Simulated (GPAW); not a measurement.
## Anisotropy of free-standing triangular Fe monolayer, spacing 3.024 A

One collinear state of free-standing triangular Fe monolayer, spacing 3.024 A is converged, and its anisotropy computed from it.

Program: GPAW 26.7.0. Level of theory: PBE; plane waves with GPAW's PAW setups, scalar-relativistic. Results are calculated unless marked as measured.

## 1. Starting point

The cell holds 1 atom: 1 Fe. Its edges and angles: a = 3.024 Å, b = 3.024 Å, c = 14.000 Å, α = 90.0°, β = 90.0°, γ = 120.0°. model lattice. Vacuum lies along c.

Coordinates:

```cif
data_structure
_symmetry_space_group_name_H-M 'P 1'
_symmetry_Int_Tables_number 1
_cell_length_a 3.0240
_cell_length_b 3.0240
_cell_length_c 14.0000
_cell_angle_alpha 90.000
_cell_angle_beta 90.000
_cell_angle_gamma 120.000
_cell_volume 110.87
loop_
_atom_site_label
_atom_site_type_symbol
_atom_site_fract_x
_atom_site_fract_y
_atom_site_fract_z
_atom_site_occupancy
Fe1 Fe 0.00000 0.00000 0.50000 1
```

## 2. Self-consistent state

All later steps read the density of this run.

order1.py reads:

```python
import json
import numpy as np
from ase import Atoms
from ase.parallel import paropen, parprint
from gpaw import GPAW

atoms = Atoms(['Fe'],
    cell=[[3.024, 0.0, 0.0],
         [-1.512, 2.618861, 0.0],
         [0.0, 0.0, 14.0]],
    scaled_positions=[[0.0, 0.0, 0.5]],
    pbc=True,
    magmoms=[2.8])
atoms.calc = GPAW(mode={'name': 'pw', 'ecut': 550},
    xc='PBE',
    kpts={'size': (10, 10, 1), 'gamma': True},
    occupations={'name': 'fermi-dirac', 'width': 0.01},
    convergence={'density': 1e-05, 'energy': 1e-05},
    maxiter=200,
    eigensolver='rmm-diis',
    symmetry={'tolerance': 1e-4},
    txt='order1.txt')
e = atoms.get_potential_energy(force_consistent=True)
res = {'free_energy': e, 'energy_sigma0': atoms.get_potential_energy(), 'fermi_energy': atoms.calc.get_fermi_level()}
res['moments'] = atoms.get_magnetic_moments().tolist()
res['total'] = atoms.get_magnetic_moment()
parprint('site moments (muB):', np.round(res['moments'], 3))
parprint(f"total moment: {res['total']:.3f} muB")
parprint(f'free energy: {e:.6f} eV')
atoms.calc.write('order1.gpw')
with paropen('results.json', 'w') as f:
    json.dump(res, f)
```

Command:

```sh
> OMP_NUM_THREADS=1 python3 order1.py > order1.log
```

Log:

```text
site moments (muB): [3.109]
total moment: 3.220 muB
free energy: -6.457309 eV

--- order1.txt ---
Input parameters:
  mode=PW(ecut=550),
  convergence={'density': 1e-05, 'energy': 1e-05},
  eigensolver=RMMDIIS(niter=1, diis_steps=1, max_buffer_mem=209715200, trial_step=None),
  kpts=MonkhorstPack(size=(10, 10, 1), gamma=True),
  maxiter=200,
  occupations=Occupations(name='fermi-dirac', width=0.01),
  symmetry=Symmetry(tolerance=0.0001),
  xc=XC(name='PBE')

Diagonalizing LCAO Hamiltonian
Converting LCAO to pw mode

       Fe

Atoms  # Å, Bohr magnetons
|   | symbol |        x |        y |        z |    initial magnetic moments |
|---|--------|----------|----------|----------|-----------------------------|
| 0 |     Fe | 0.000000 | 0.000000 | 7.000000 | ( 0.0000,  0.0000,  2.8000) |

Unit cell  # Å
| periodic |         x |        y |         z |   lengths |     angles |
|----------|-----------|----------|-----------|-----------|------------|
|      yes |  3.024000 | 0.000000 |  0.000000 |  3.024000 |  90.000000 |
|      yes | -1.512000 | 2.618861 |  0.000000 |  3.024000 |  90.000000 |
|      yes |  0.000000 | 0.000000 | 14.000000 | 14.000000 | 119.999998 |

Number of symmetries: 24

BZ-sampling:
  Number of BZ points: 100
  Number of IBZ points: 14

  Monkhorst-Pack size: [10, 10, 1]
  Monkhorst-Pack shift: [0.05, 0.05, 0.0]

Plane wave coefficients: 3264
Cutoff: 550.0 eV

Spin-components: 2 (collinear spins)
Bands:           9
Projectors:      6
Spin-degeneracy: 1
Datatype:        complex128

Parallelization:
  kpt:    1
  domain: 1
  band:   1

Density:
  Valence electrons: 8.0
  Components: 2
  Grid points: [18 18 80]
  Charge: 0.0  # |e|

Potential:
  Grid points: [18 18 80]

[... setups left out ...]
Reference energy: -34619.454600  # eV

eigensolver:
  RMMDIIS
  Converge bands: occupied

density mixing:
  MSR1-Mixer
  Pratt-step length: 0.05
  Maximum mixing coefficient: 0.75
  Old densities: 10
  SVD Regularization: 0.005
  Good broyden scale: 1.0
  Trust region scale: 1.0
  Backstep threshold: 4.0
  History deletion threshold: 6.0
  Fourier metric: weight=20.0, sigma=0.015

occupation numbers:
  Fermi-Dirac:
    width: 0.0100  # eV

poisson solver:
  ecut: 4400.0  # eV

xc functional:
  name: PBE with 2 nearest neighbor stencil

convergence criteria:
- Maximum integral of absolute [dens]ity change: 1e-05 electrons / valence electron
- Maximum [total energy] change in last 3 cyles: 1e-05 eV / valence electron
- Maximum integral of absolute [eigenst]ate change: 4e-08 eV^2 / valence electron
maximum number of iterations: 200

SCF iterations
|iter     |      energy | eigst |  dens |  magmom |
|---------|-------------|-------|-------|---------|
|iter:   1|       0s |   -6.392422 | +0.30 |       |  +2.8049|
|iter:   2|       1s |   -6.479553 | -0.56 | -0.70 |  +2.8197|
|iter:   3|       2s |   -6.320965 | -0.25 | -0.73 |  +2.9256|
|iter:   4|       2s |   -6.410645 | -1.19 | -1.08 |  +3.0964|
|iter:   5|       3s |   -6.450337 | -1.52 | -1.37 |  +3.2230|
|iter:   6|       3s |   -6.454769 | -2.09 | -1.88 |  +3.2307|
|iter:   7|       4s |   -6.456097 | -2.57 | -2.34 |  +3.2227|
|iter:   8|       4s |   -6.456552 | -2.87 | -2.77 |  +3.2213|
|iter:   9|       5s |   -6.456742 | -2.88 | -3.23 |  +3.2200|
|iter:  10|       6s |   -6.456845 | -3.42 | -3.18 |  +3.2200|
|iter:  11|       6s |   -6.456855 | -3.57 | -3.72 |  +3.2200|
|iter:  12|       7s |   -6.456940 | -4.27 | -4.00 |  +3.2200|
|iter:  13|       7s |   -6.456954 | -3.96 | -4.07 |  +3.2198|
|iter:  14|       8s |   -6.456958c| -4.99 | -3.70 |  +3.2200|
|iter:  15|       8s |   -6.456956c| -4.92 | -4.20 |  +3.2200|
|iter:  16|       9s |   -6.456960c| -5.66 | -4.61 |  +3.2200|
|iter:  17|      10s |   -6.456960c| -5.55 | -4.44 |  +3.2200|
|iter:  18|      10s |   -6.456961c| -6.27 | -4.79 |  +3.2200|
|iter:  19|      11s |   -6.456961c| -6.34 | -4.75 |  +3.2200|
|iter:  20|      11s |   -6.456961c| -6.34 | -5.14c|  +3.2200|
|iter:  21|      12s |   -6.456961c| -7.10 | -5.33c|  +3.2200|
|iter:  22|      12s |   -6.456961c| -7.41c| -5.60c|  +3.2200|

Converged in 22 steps
Energy contributions relative to reference atoms: (reference = -34619.454600)

Energy contributions:
  Kinetic:           7.086696
  Coulomb:          -5.990221
  Zero:             -0.042927
  External:          0.000000
  Xc:               -7.510161
  Entropy:          -0.000696
  Spinorbit:         0.000000
  ----------------------------
  Free energy:      -6.457309
  Extrapolated:     -6.456961

dipole moment: (-3.648212, -6.318890, -0.000070)  # |e|*Ang

Total magnetic moment: (0.000000, 0.000000, 3.219999)

Local magnetic moments
|        x |        y |        z |
|----------|----------|----------|
| 0.000000 | 0.000000 | 3.108544 |  # Fe   0

Fermi level: -2.358
Eigenvalues  # (at kpt = [0.000, 0.000, 0.000])
| band index |      eig [eV] | occ [0-1] |      eig [eV] | occ [0-1] |
|------------|---------------|-----------|---------------|-----------|
|          0 |        -7.012 |     1.000 |        -6.514 |     1.000 |
|          1 |        -5.456 |     1.000 |        -2.169 |     0.000 |
|          2 |        -4.843 |     1.000 |        -1.977 |     0.000 |
|          3 |        -4.843 |     1.000 |        -1.977 |     0.000 |
|          4 |        -4.599 |     1.000 |        -1.624 |     0.000 |
|          5 |        -4.599 |     1.000 |        -1.590 |     0.000 |
|          6 |        -1.874 |     0.000 |        -1.590 |     0.000 |
|          7 |        14.759 |     0.000 |        15.809 |     0.000 |
|          8 |        14.759 |     0.000 |        15.809 |     0.000 |

No gap
No difference between direct/indirect transitions
```

Elapsed: 16 s, on 1 MPI rank of Intel Xeon Platinum 8488C (Sapphire Rapids), shared host; peak memory 0.21 GiB.

Read from the output:

```yaml
magnetization: 3.220 μB
final_state: ferromagnetic
largest_moment: 3.109 μB
```

After 22 cycles the largest moment stands at 3.11 μB.

## 3. States for the response

The steps that follow sum over empty states, which the ground-state run does not converge; 9 states a spin are converged here at the frozen density and written with their wave functions.

It starts from the saved density of the lowest of the states tried.

nscf.py reads:

```python
from gpaw import GPAW

calc = GPAW('order1.gpw').fixed_density(
    kpts={'size': (10, 10, 1), 'gamma': True},
    nbands=13,
    convergence={'bands': 9, 'eigenstates': 1e-9},
    eigensolver='ppcg',
    parallel={'domain': 1},
    txt='nscf.txt')
calc.write('nscf.gpw', mode='all')
```

Command:

```sh
> OMP_NUM_THREADS=1 python3 nscf.py > nscf.log
```

Log:

```text
Input parameters:
  mode=PW(ecut=550),
  convergence={'bands': 9, 'eigenstates': 1e-09},
  eigensolver=PPCG(niter=2, min_niter=1, max_buffer_mem=209715200, blocksize=None, rr_modulo=5, include_cg=True, promote_inner_dtype=False, tolerances=None),
  gpts=array([18, 18, 80]),
  kpts=MonkhorstPack(size=(10, 10, 1), gamma=True),
  maxiter=200,
  nbands=13,
  occupations=Occupations(name='fermi-dirac', width=0.01),
  parallel={'domain': 1},
  symmetry=Symmetry(tolerance=0.0001),
  xc=XC(name='PBE')
```

It took 19 s on 1 MPI rank; peak memory 0.22 GiB.

## 4. Easy axis by the force theorem

Spin–orbit coupling is added in the basis of the saved states for each direction of the moments. The change in the band energy is the anisotropy energy, with no new self-consistent run.

anisotropy.py reads:

```python
import json
import numpy as np
from ase.parallel import paropen, parprint
from gpaw import GPAW
from gpaw.spinorbit import soc_eigenstates

calc = GPAW('nscf.gpw')
angles = [[0.0, 0.0], [90.0, 0.0], [90.0, 90.0]]  # theta, phi in degrees
res = {'rows': []}
for scale in [1.0]:
    e0 = None
    for theta, phi in angles:
        soc = soc_eigenstates(calc, n2=9, scale=scale, theta=theta, phi=phi)
        e = soc.calculate_band_energy()
        e0 = e if e0 is None else e0
        orbital = soc.get_orbital_magnetic_moments()
        res['rows'].append([scale, theta, phi, 1000 * (e - e0), orbital.tolist()])
        parprint(f'scale {scale} theta {theta:6.1f} phi {phi:6.1f}  dE = {1000 * (e - e0):9.4f} meV  |L| =', np.round(np.linalg.norm(orbital, axis=1), 4))
with paropen('results.json', 'w') as f:
    json.dump(res, f)
```

Command:

```sh
> OMP_NUM_THREADS=1 python3 anisotropy.py > anisotropy.log
```

Log:

```text
scale 1.0 theta    0.0 phi    0.0  dE =    0.0000 meV  |L| = [0.143]
scale 1.0 theta   90.0 phi    0.0  dE =    0.5823 meV  |L| = [0.1203]
scale 1.0 theta   90.0 phi   90.0  dE =    0.5823 meV  |L| = [0.1203]
```

It took 3.5 s on 1 MPI rank; peak memory 0.15 GiB.

Directions, in the order of the table: the normal; the first cell vector; the in-plane normal to it.

Theta from the Cartesian z axis, phi from x; spin up lies along the direction. Anisotropy, by row:

```
spin-orbit scale  theta (degrees)  phi (degrees)  band energy less the first direction's (meV a cell)  orbital moment of atom 1 along the direction (μB)  sum of orbital moments along the direction (μB a cell)
               1                0              0                                                    0                                              0.143                                                   0.143
               1               90              0                                               0.5823                                             0.1203                                                  0.1203
               1               90             90                                               0.5823                                             0.1203                                                  0.1203
```

## 5. Outcome

| Quantity | Value |
| --- | --- |
| state | ferromagnetic |
| largest site moment | 3.11 μB |
| spread of the directions' energies | 0.582 meV a cell |
| easiest direction tried | the normal |

**Reading.** About the ferromagnetic state the directions differ by 0.582 meV a cell, with the normal easiest. The anisotropy comes from the force theorem at a frozen potential; it needs a check on a finer mesh, and shape anisotropy is not in it.

[Logs and program files are shortened in this print: banners, set-up blocks, solver, clock and traceback lines can be left out without a mark of their own.]

[Logs are printed without paths, hosts, clocks, repeated set-up lines and the standing remarks that a program may print on its own settings, such as how far it seeks lower states.]

[Hosts, paths, dates, database ids (printed as entryN), source tags and the programs' standing remarks are cut or masked in the printed files.]

[Where a cell is said to come from a database of computed structures, the database is the Materials Project.]
